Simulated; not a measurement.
# 1T-VSSe monolayer in a perpendicular field, part 2 of 3

What dipole does a perpendicular field induce in the 1T-VSSe monolayer? A positive field points along +c.

Plane-wave DFT, PBE-D3(BJ), built-in PAW.

So far. Step 2 (Relaxation): The lattice constant a goes from 3.250 to 3.223 Å.

### 3. Atoms held, field 0

A sawtooth potential applies the field, turning back in the middle of the vacuum. With the dipole correction the typed value is the field outside the slab. The induced dipole is small, so the SCF threshold is tight.

The cell differs from the one that the last finished run ended in (c 37.766 → 21.056 Å).

Input file input.yaml:

```yaml
crystal:
  lattice:
    - [3.2225458048, 0.0, 0.0]
    - [-1.6112729024, 2.7908065318, 0.0]
    - [0.0, 0.0, 21.0559611664]
  atoms:
    - { symbol: Se, position: [0.6666666667, 0.3333333333, 0.4274323993], spin: -0.04 }
    - { symbol: V, position: [0.0, 0.0, 0.5056544638], spin: 0.48 }
    - { symbol: S, position: [0.3333333333, 0.6666666667, 0.5725676007], spin: -0.01 }
magnetization:
  spin_polarized: true
kpoints:
  mp_grid: { grid: [18, 18, 1] }
  band_path:
    path: [[0, 0, 0], [0.5, 0, 0], [0.33333333, 0.33333333, 0], [0, 0, 0]]
    npoints: 16
hamiltonian:
  xc: pbe
  dispersion: d3bj
scf:
  occupations: { method: fermi_dirac, width: 0.02585 }
  convergence: { dr2_threshold: 1.0e-10 }
efield:
  axis: 3
  dipole_correction: true
  ramp_position: 0.97
  ramp_width: 0.06
  amplitude: 0
output:
  dos: { projected: true, e_range: [-6, 5] }
  bader: true
  write_potential: true
  write_density: true
  volumetric_format: npy
  elf: true
```

On the command line:

```bash
> dft run input.yaml --threads 4 --pin off --max-ram 6144MiB --backend cpu --events-out ev --progress --plain --runs-dir out
```

Numbers of over 12 decimals in the logs are rounded to 6 here.

The log of the run:

```text
[...]
Crystal: 3 atoms, lattice volume = 189.367 Å³
Basis set: ecut = 420 eV, 3755 PW (Γ)
Bands: 22, of which v1, the nominal top of the filled ones, is band 18 counted from 1 (17 counted from 0)
Symmetry: 6 space group operations
k-points: 37 of 324 (time reversal used)
[...]
Starting moments: Σ|m| = 0.53 μB on 3 of 3 sites
[...]
SCF iter   1: F=—  HF=-9285.997291 eV  |F-HF|=—  |Δ(HF+E_count)|=         —  Δρ=1.52e-2 (↑1.52e-2 ↓1.02e-2)  dr2=1.89e0  dr2_m=4.38e-2  M=0.205 μB ∫|m|=0.265 μB  β_m=0.57  ethr=3.10e-3  p=0.000 e·Å  D=5.96e-7 V/Å  ΔV_dip=-0.00 eV  dr2_dipole=3.39e-2  V_vac-E_F(+/−)=5.71/5.71 eV  ⟨swp⟩=10.5  Hψ=9700  notcnv=0
[...]
efield: sawtooth ramp at fractional position 0.9700 (set: `efield.ramp_position`, or a place that a band, a saddle search or an elastic batch's reference lends), width 0.0600; the density the first Hamiltonian is built on has a dipole p = 0.000 e·Å; the dipole correction subtracts the counter field D = 5.96e-7 V/Å, which shifts the + side's vacuum level by -0.00 eV against the − side's; the planar-averaged density in the ramp window peaks in size at 7.8e-6 e/Å³
[...]
SCF iter   2: F=—  HF=-9286.227753 eV  |F-HF|=—  |Δ(HF+E_count)|=   2.30e-1  Δρ=7.14e-3 (↑7.14e-3 ↓6.48e-3)  dr2=4.46e-1  dr2_m=1.83e-3  M=0.293 μB ∫|m|=0.343 μB  β_m=0.42  ethr=3.10e-3  p=-0.015 e·Å  D=-1.48e-2 V/Å  ΔV_dip=0.31 eV  dr2_dipole=1.01e-2  V_vac-E_F(+/−)=5.39/5.07 eV  ⟨swp⟩=2.0  Hψ=2901  notcnv=0  defer=4
density mixer auto → msr1: a metal under ldos (density of states about μ 1.08 of a free-electron gas's, 12 screened modes)
SCF iter   3: F=—  HF=-9286.739133 eV  |F-HF|=—  |Δ(HF+E_count)|=   5.11e-1  Δρ=4.40e-3 (↑2.75e-3 ↓4.40e-3)  dr2=4.86e-2  dr2_m=9.65e-3  M=0.389 μB ∫|m|=0.453 μB  β_m=0.64  ethr=1.28e-3  p=-0.025 e·Å  D=-2.43e-2 V/Å  ΔV_dip=0.51 eV  dr2_dipole=9.18e-4  V_vac-E_F(+/−)=5.19/4.68 eV  ⟨swp⟩=2.0  Hψ=2440  notcnv=0  defer=4
[...]
SCF iter  13: F=-9286.833369 eV  HF=-9286.833369 eV  |F-HF|=1.09e-11  |Δ(HF+E_count)|=  2.73e-11  Δρ=4.68e-8 (↑4.68e-8 ↓4.13e-8)  dr2=6.81e-12  dr2_m=2.19e-12  M=0.582 μB ∫|m|=0.739 μB  ethr=1.00e-12  p=-0.027 e·Å  D=-2.62e-2 V/Å  ΔV_dip=0.55 eV  dr2_dipole=5.82e-13  V_vac-E_F(+/−)=5.45/4.90 eV  ⟨swp⟩=2.6  Hψ=6032  notcnv=0
SCF 1 converged in 13 iterations: F = -9286.833369 eV  dr2 = 6.81e-12
[...]
NSCF: frozen V_eff on 49 k-points
efield: sawtooth ramp at fractional position 0.9700 (kept from the solve that this one continues, or follows in the run), width 0.0600; the density the first Hamiltonian is built on has a dipole p = -0.027 e·Å; the dipole correction subtracts the counter field D = -2.62e-2 V/Å, which shifts the + side's vacuum level by +0.55 eV against the − side's; the planar-averaged density in the ramp window peaks in size at 7.4e-6 e/Å³
SCF converged after 13 iterations
Magnetization: 0.5824 μB (17.7912 up, 17.2088 down)
Absolute magnetization: 0.7364 μB (∫|ρ↑−ρ↓|, with the PAW one-centre terms)
[...]
Per-site moments (μB) at R_I (Å): [(-0.037472, 1.024989), (0.511629, 0.962696), (-0.0043787, 0.962696)]
Free energy (F): -9286.833369 eV
[...]
Internal energy: -9286.830079 eV  (E = F + TS)
E sigma→0 (E₀):  -9286.831724 eV
Entropy (-TS):   -0.003290 eV (-1.097 meV/atom)
Fermi energy:    -0.686460 eV
Dipole field:    D = -0.026180 V/Å  (p = -0.027398 e·Å, saw-weighted, corrected)
Work function:   Φ+ = 5.4484 eV   Φ− = 4.8972 eV
Levels:          The Fermi level and band energies are counted from a zero that moves with the ramp; work functions are not
[...]
--- Band table (eV; the first three rows and the last of 74) ---
  k-point 0 ↑: bands = [... 14 lower, -3.0303, -1.0488, -1.0488, -0.7908, 0.1936, 0.1936, 2.7191, 2.7191]
  k-point 1 ↑: bands = [... 14 lower, -2.8125, -1.1996, -1.1419, -0.8442, 0.1560, 0.2552, 2.4938, 2.6715]
  k-point 2 ↑: bands = [... 14 lower, -2.5675, -1.7257, -1.3518, -0.9136, 0.1151, 0.3697, 2.0265, 2.5583]
  k-point 36 ↓: bands = [... 14 lower, -4.1434, -3.5271, -3.4867, 0.4579, 0.5080, 0.5478, 1.9929, 2.2390]
--- Bader charges: 3 sites ---
  site symbol  charge [e]  shift [e]    m [muB]
     0     Se     -0.5943     0.0007    -0.0286
     1      V      1.3551     0.0019     0.5787
     2      S     -0.7608     0.0012     0.0323
  estimated error of the sums over rays = 6.3e-4 e
```

Elapsed: 16 s, on 4 threads of Intel Xeon Platinum 8488C (Sapphire Rapids), shared host; peak memory 0.8 GiB.

In the SCF lines HF is the Harris–Foulkes energy and dr2 the Hartree energy of the density residual, in eV; the loop may stop once dr2 is under the threshold and the program's other checks hold. Hψ counts applications of the Hamiltonian.

This step gave:

| Property | Result |
| --- | --- |
| energy at zero smearing | -9286.8317 eV |
| total moment | 0.5824 μB |
| site moments | -0.03747, 0.5116, -0.004379 μB |
| work function, upper face | 5.448 eV |
| work function, lower face | 4.897 eV |
| dipole along the normal | -0.02740 e·Å |
| step between the vacuum levels | 0.5513 eV |

Running mean over a fixed 2.8 Å (it still follows the layers) of the planar mean; the ramp of the sawtooth is left out. The electron's electrostatic potential energy less the Fermi level by z:

z (Å), electron's electrostatic potential energy less the Fermi level (eV) and a bar from the least value:
```
     2.92       4.90 #############################
     3.36       4.90 #############################
     3.80       4.90 #############################
     4.09       4.90 #############################
     4.53       4.90 #############################
     4.97       4.89 #############################
     5.41       4.89 #############################
     5.85       4.86 #############################
     6.14       4.81 #############################
     6.58       4.59 ############################
     7.02       3.75 ##########################
     7.46       2.27 #######################
     7.90       0.64 ###################
     8.33      -0.98 ###############
     8.63      -2.05 #############
     9.07      -4.00 ########
     9.50      -5.91 ####
     9.94      -6.84 ##
    10.38      -7.23 #
    10.67      -7.49 
    11.11      -7.66 
    11.55      -6.85 ##
    11.99      -4.85 ######
    12.43      -2.59 ############
    12.72      -1.21 ###############
    13.16       0.82 ###################
    13.60       2.90 ########################
    14.04       4.58 ############################
    14.48       5.24 ##############################
    14.91       5.40 ##############################
    15.21       5.43 ##############################
    15.65       5.44 ##############################
    16.08       5.45 ##############################
    16.52       5.45 ##############################
    16.96       5.45 ##############################
    17.25       5.45 ##############################
    17.69       5.45 ##############################
    18.13       5.45 ##############################
```

The density of states has structure finer than the step of the table below, so its rows give means over 0.25 eV, whole bins alone (the curve runs from -6 to 1.99 eV). Peaks (eV: height): total -4.870: 8.85, -4.810: 6.83, -3.350: 5.99, -2.640: 5.90, 0.700: 7.44, 1.060: 14.1, 1.640: 8.06; up -4.870: 6.86, -4.290: 3.21, -3.490: 3.47, -2.640: 4.17, 0.590: 4.69, 0.700: 7.05, 1.060: 11.1; down -4.810: 5.22, -3.350: 4.76, -2.500: 3.01, 0.340: 3.14, 1.170: 4.13, 1.280: 5.32, 1.640: 8.06.

The density of states by energy, zero at the Fermi level; means over each step; values in states/eV a cell:

```csv
energy (eV),total,up,down
-5.75,0.803,0.406,0.397
-5.50,1.06,0.598,0.465
-5.25,1.60,0.804,0.799
-5.00,3.03,1.76,1.27
-4.75,3.98,1.88,2.10
-4.50,1.89,0.790,1.10
-4.25,1.87,1.04,0.835
-4.00,1.04,0.638,0.398
-3.75,2.45,1.30,1.15
-3.50,3.48,1.90,1.58
-3.25,2.74,1.09,1.65
-3.00,2.99,1.74,1.24
-2.75,4.06,2.11,1.94
-2.50,3.92,1.72,2.20
-2.25,2.45,1.18,1.27
-2.00,2.46,1.29,1.17
-1.75,2.38,1.10,1.28
-1.50,1.40,0.717,0.680
-1.25,1.49,0.811,0.684
-1.00,1.15,0.539,0.614
-0.75,0.932,0.629,0.304
-0.50,1.25,0.931,0.318
-0.25,2.18,1.55,0.639
0.00,1.45,0.635,0.820
0.25,1.96,0.412,1.55
0.50,1.60,0.916,0.681
0.75,4.10,3.73,0.365
1.00,5.28,3.66,1.61
1.25,3.00,0.0670,2.93
1.50,2.22,0,2.22
1.75,1.38,0,1.38
```

Projected DOS per atom over height of the atomic layer and energy from the Fermi level. Layers: Se V S from below.

Ten even steps from '_' (0.04 states/eV) to '@' (3.70 states/eV), each cell a mean:
```
__..__
__==__
::@@..
..**__
__--__
__--__
__--__
__..__
....__
..____
::..::
::..::
------
::----
::::::
::::--
____..
..__..
--..==
::__::
..____
______
```
Columns: height of the atomic layer (Å) from 9 to 12.1 (not evenly spaced); rows upwards: energy from the Fermi level (eV) from -5.96 to 1.96.

Projected DOS per atom, spin up over height of the atomic layer and energy from the Fermi level. Layers: Se V S from below.

Values in states/eV, 22 rows by 3 columns, each cell a mean:
```
0.01 0.04 0.01
0.00 0.00 0.00
0.40 1.80 0.31
0.52 2.14 0.29
0.04 0.23 0.03
0.09 0.56 0.09
0.11 1.00 0.20
0.09 0.45 0.10
0.23 0.31 0.12
0.31 0.23 0.19
0.52 0.25 0.39
0.52 0.26 0.39
0.66 0.59 0.66
0.46 0.68 0.70
0.35 0.38 0.46
0.47 0.49 0.64
0.22 0.21 0.28
0.31 0.19 0.31
0.67 0.38 0.75
0.44 0.22 0.51
0.26 0.16 0.22
0.17 0.10 0.12
```
Columns: height of the atomic layer (Å) from 9 to 12.1 (not evenly spaced); rows upwards: energy from the Fermi level (eV) from -5.96 to 1.96.

Projected DOS per atom, spin down over height of the atomic layer and energy from the Fermi level. Layers: Se V S from below.

Ten even steps from '0' (0.03 states/eV) to '9' (1.89 states/eV), each cell a mean:
```
020
190
291
010
050
030
010
000
100
100
202
212
334
223
223
212
001
101
314
202
100
000
```
Columns: height of the atomic layer (Å) from 9 to 12.1 (not evenly spaced); rows upwards: energy from the Fermi level (eV) from -5.96 to 1.96.

Deep bands are left out, so band numbers here count from the lowest band kept and differ from the log's. Electronic bands along the path, in eV, zero at the Fermi level; # counts the bands kept:

```csv
point,up #5,up #6,up #7,up #8,down #5,down #6,down #7,down #8
Γ,-0.36,-0.36,-0.10,0.88,0.21,0.21,0.45,0.85
halfway,-1.74,-1.09,-0.57,0.80,-1.70,-0.86,-0.06,1.28
M,-2.48,-0.99,-0.97,0.67,-2.44,-0.99,-0.50,1.27
halfway,-2.72,-2.53,-0.02,0.77,-2.64,-2.47,0.41,1.33
K,-2.92,-2.91,0.59,0.64,-2.84,-2.80,1.14,1.19
halfway,-2.21,-1.56,-0.18,0.59,-2.07,-1.49,0.37,0.96
Γ,-0.36,-0.36,-0.10,0.88,0.21,0.21,0.45,0.85
```

Spin density in the ca plane at fractional y = 0.000, with atoms of V within 0.2 Å of it.

Ten even steps from '0' (-0.01 e/Å³) to '9' (0.62 e/Å³), each cell a mean:
```
00000000000000000013752000000000000000000000
00000000000000000001110000000000000000000000
00000000000000000000000000000000000000000000
00000000000000000000000000000000000000000000
00000000000000000000000000000000000000000000
00000000000000000000000000000000000000000000
00000000000000000001321000000000000000000000
00000000000000000025973100000000000000000000
```
Columns run along c (16.0 Å, from fractional 0.16 to 0.92 of the cell), rows up along a (3.2 Å). Atoms in or near the plane, at fractional coordinates: V at (0.51, 0.00).

Valence density in the ca plane at fractional y = 0.000, with atoms of V within 0.2 Å of it. It is the smooth field of the valence electrons, not physical close to the nuclei.

Ten steps, logarithmic in the rise over the least value, from '0' (0 e/Å³) to '9' (14 e/Å³), each cell a mean:
```
00000000000000000001124798621100000000000000
00000000000000000012222465322110000000000000
00000000000000000122322222233211000000000000
00000000000000000123332212233321000000000000
00000000000000000123332212233321000000000000
00000000000000000112222333222210000000000000
00000000000000000011223677522110000000000000
00000000000000000001124899731100000000000000
```
Columns run along c (16.0 Å, from fractional 0.09 to 0.85 of the cell), rows up along a (3.2 Å). Atoms in or near the plane, at fractional coordinates: V at (0.51, 0.00).

ELF of down spins in the ca plane at fractional y = 0.000, with atoms of V within 0.2 Å of it. It is the smooth field of the valence electrons, not physical close to the nuclei.

Values, 5 rows by 16 columns, each cell a mean:
```
0.00 0.00 0.00 0.00 0.05 0.22 0.26 0.65 0.25 0.17 0.02 0.00 0.00 0.00 0.00 0.00
0.00 0.00 0.00 0.03 0.30 0.63 0.53 0.19 0.57 0.61 0.17 0.01 0.00 0.00 0.00 0.00
0.00 0.00 0.00 0.05 0.47 0.74 0.65 0.31 0.73 0.75 0.29 0.02 0.00 0.00 0.00 0.00
0.00 0.00 0.00 0.02 0.20 0.53 0.44 0.26 0.45 0.48 0.11 0.00 0.00 0.00 0.00 0.00
0.00 0.00 0.00 0.00 0.03 0.15 0.23 0.72 0.23 0.10 0.01 0.00 0.00 0.00 0.00 0.00
```
Columns run along c (16.0 Å, from fractional 0.16 to 0.92 of the cell), rows up along a (3.2 Å). Atoms in or near the plane, at fractional coordinates: V at (0.51, 0.00).

The work function of the upper face is 5.45 eV.

### 4. Single point, field 0.1 V/Å

Edit input.yaml of step 3 so:

```diff
@@ -27,6 +27,4 @@
   ramp_width: 0.06
-  amplitude: 0
+  amplitude: 0.1
 output:
-  dos: { projected: true, e_range: [-6, 5] }
-  bader: true
   write_potential: true
@@ -34,2 +32 @@
   volumetric_format: npy
-  elf: true
```

The log of the run:

```text
[...]
Crystal: 3 atoms, lattice volume = 189.367 Å³
Basis set: ecut = 420 eV, 3755 PW (Γ)
Bands: 22, of which v1, the nominal top of the filled ones, is band 18 counted from 1 (17 counted from 0)
Symmetry: 6 space group operations
k-points: 37 of 324 (time reversal used)
[...]
Starting moments: Σ|m| = 0.53 μB on 3 of 3 sites
[...]
k-point 0 ↑: bands = [... 14 lower, -3.0415, -1.0553, -1.0553, -0.7915, 0.1872, 0.1872, 2.7125, 2.7125]
  k-point 1 ↑: bands = [... 14 lower, -2.8226, -1.2060, -1.1484, -0.8457, 0.1502, 0.2488, 2.4867, 2.6649]
  k-point 2 ↑: bands = [... 14 lower, -2.5775, -1.7327, -1.3584, -0.9162, 0.1097, 0.3632, 2.0199, 2.5519]
  k-point 36 ↓: bands = [... 14 lower, -4.1473, -3.5425, -3.4822, 0.4512, 0.5021, 0.5421, 1.9869, 2.2350]
[key lines of the parts left out:]
SCF converged after 13 iterations
Magnetization: 0.5841 μB (17.7921 up, 17.2079 down)
Free energy (F): -9286.831927 eV
Fermi energy:    -0.692288 eV
Dipole field:    D = -0.001377 V/Å  (p = -0.001441 e·Å, saw-weighted, corrected)
```

Run time: 9.8 s. Hardware: 4 threads; peak memory 0.77 GiB.

The dipole is -0.00144 e·Å, 0.0260 e·Å from its value without field.

### 5. Atoms held, field -0.1 V/Å

Edit input.yaml of step 4 so:

```diff
@@ -27,3 +27,3 @@
   ramp_width: 0.06
-  amplitude: 0.1
+  amplitude: -0.1
 output:
```

The log of the run:

```text
[...]
Crystal: 3 atoms, lattice volume = 189.367 Å³
Basis set: ecut = 420 eV, 3755 PW (Γ)
Bands: 22, of which v1, the nominal top of the filled ones, is band 18 counted from 1 (17 counted from 0)
Symmetry: 6 space group operations
k-points: 37 of 324 (time reversal used)
[...]
Starting moments: Σ|m| = 0.53 μB on 3 of 3 sites
[...]
k-point 0 ↑: bands = [... 14 lower, -3.0200, -1.0432, -1.0432, -0.7909, 0.1990, 0.1990, 2.7249, 2.7249]
  k-point 1 ↑: bands = [... 14 lower, -2.8032, -1.1940, -1.1363, -0.8435, 0.1610, 0.2607, 2.4999, 2.6772]
  k-point 2 ↑: bands = [... 14 lower, -2.5586, -1.7195, -1.3459, -0.9117, 0.1197, 0.3754, 2.0319, 2.5640]
  k-point 36 ↓: bands = [... 14 lower, -4.1403, -3.5125, -3.4921, 0.4638, 0.5130, 0.5526, 1.9982, 2.2420]
[key lines of the parts left out:]
SCF converged after 13 iterations
Magnetization: 0.5805 μB (17.7903 up, 17.2097 down)
Free energy (F): -9286.837406 eV
Fermi energy:    -0.681457 eV
Dipole field:    D = -0.050972 V/Å  (p = -0.053342 e·Å, saw-weighted, corrected)
```

It took 9.8 s on 4 threads; peak memory 0.79 GiB.

The dipole is -0.0533 e·Å, -0.0259 e·Å from its value without field.

### 6. Single point, field 0.5 V/Å

Edit input.yaml of step 5 so:

```diff
@@ -27,3 +27,3 @@
   ramp_width: 0.06
-  amplitude: -0.1
+  amplitude: 0.5
 output:
```

The log of the run:

```text
[...]
Crystal: 3 atoms, lattice volume = 189.367 Å³
Basis set: ecut = 420 eV, 3755 PW (Γ)
Bands: 22, of which v1, the nominal top of the filled ones, is band 18 counted from 1 (17 counted from 0)
Symmetry: 6 space group operations
k-points: 37 of 324 (time reversal used)
[...]
Starting moments: Σ|m| = 0.53 μB on 3 of 3 sites
[...]
k-point 0 ↑: bands = [... 14 lower, -3.0958, -1.0891, -1.0891, -0.8029, 0.1530, 0.1530, 2.2170, 2.6778]
  k-point 1 ↑: bands = [... 14 lower, -2.8727, -1.2398, -1.1826, -0.8601, 0.1175, 0.2145, 2.2671, 2.4652]
  k-point 2 ↑: bands = [... 14 lower, -2.6268, -1.7689, -1.3934, -0.9349, 0.0782, 0.3286, 1.9772, 2.4739]
  k-point 36 ↓: bands = [... 14 lower, -4.1704, -3.6126, -3.4726, 0.4154, 0.4695, 0.5104, 1.9540, 2.2103]
[key lines of the parts left out:]
SCF converged after 13 iterations
Magnetization: 0.5907 μB (17.7953 up, 17.2047 down)
Free energy (F): -9286.852152 eV
Fermi energy:    -0.724127 eV
Dipole field:    D = 0.098102 V/Å  (p = 0.102664 e·Å, saw-weighted, corrected)
```

Run time: 10 s. Hardware: 4 threads; peak memory 0.79 GiB; 38 s of CPU time.

The dipole is 0.103 e·Å, 0.130 e·Å from its value without field.

### 7. Atoms held, field -0.3 V/Å

Edit input.yaml of step 6 so:

```diff
@@ -27,4 +27,6 @@
   ramp_width: 0.06
-  amplitude: 0.5
+  amplitude: -0.3
 output:
+  dos: { projected: true, e_range: [-6, 5] }
+  bader: true
   write_potential: true
@@ -32 +34,2 @@
   volumetric_format: npy
+  elf: true
```

The log of the run:

```text
[...]
Crystal: 3 atoms, lattice volume = 189.367 Å³
Basis set: ecut = 420 eV, 3755 PW (Γ)
Bands: 22, of which v1, the nominal top of the filled ones, is band 18 counted from 1 (17 counted from 0)
Symmetry: 6 space group operations
k-points: 37 of 324 (time reversal used)
[...]
Starting moments: Σ|m| = 0.53 μB on 3 of 3 sites
[...]
k-point 36 ↓: bands = [... 14 lower, -4.1362, -3.5054, -3.4858, 0.4727, 0.5203, 0.5595, 2.0060, 2.2455]
--- Bader charges: 3 sites ---
  site symbol  charge [e]  shift [e]    m [muB]
     0     Se     -0.5807     0.0007    -0.0286
     1      V      1.3546     0.0019     0.5744
     2      S     -0.7739     0.0012     0.0307
  estimated error of the sums over rays = 5.9e-4 e
[key lines of the parts left out:]
SCF converged after 13 iterations
Magnetization: 0.5766 μB (17.7883 up, 17.2117 down)
Free energy (F): -9286.853263 eV
Fermi energy:    -0.673960 eV
Dipole field:    D = -0.100555 V/Å  (p = -0.105231 e·Å, saw-weighted, corrected)
```

Wall time 16 s (4 threads); peak memory 0.79 GiB.

The dipole is -0.105 e·Å, -0.0778 e·Å from its value without field.

(Continued in part 3 of 3.)

[Logs are printed without paths, hosts, clocks, repeated set-up lines and the standing remarks that a program may print on its own settings, such as how far it seeks lower states.]

[Hosts, paths, dates, database ids (printed as entryN), source tags and the programs' standing remarks are cut or masked in the printed files.]

[Maps of the electrostatic potential energy from the program leave out the sawtooth potential of an applied field or a dipole correction, so their vacuum need not be flat; planar profiles and work functions include it.]

[The density of states shown here was stored with 400 of the rows of the run's finer table, so its peaks can read low, often by over a quarter, or be missed, and its means over a window can be off by a tenth or more.]
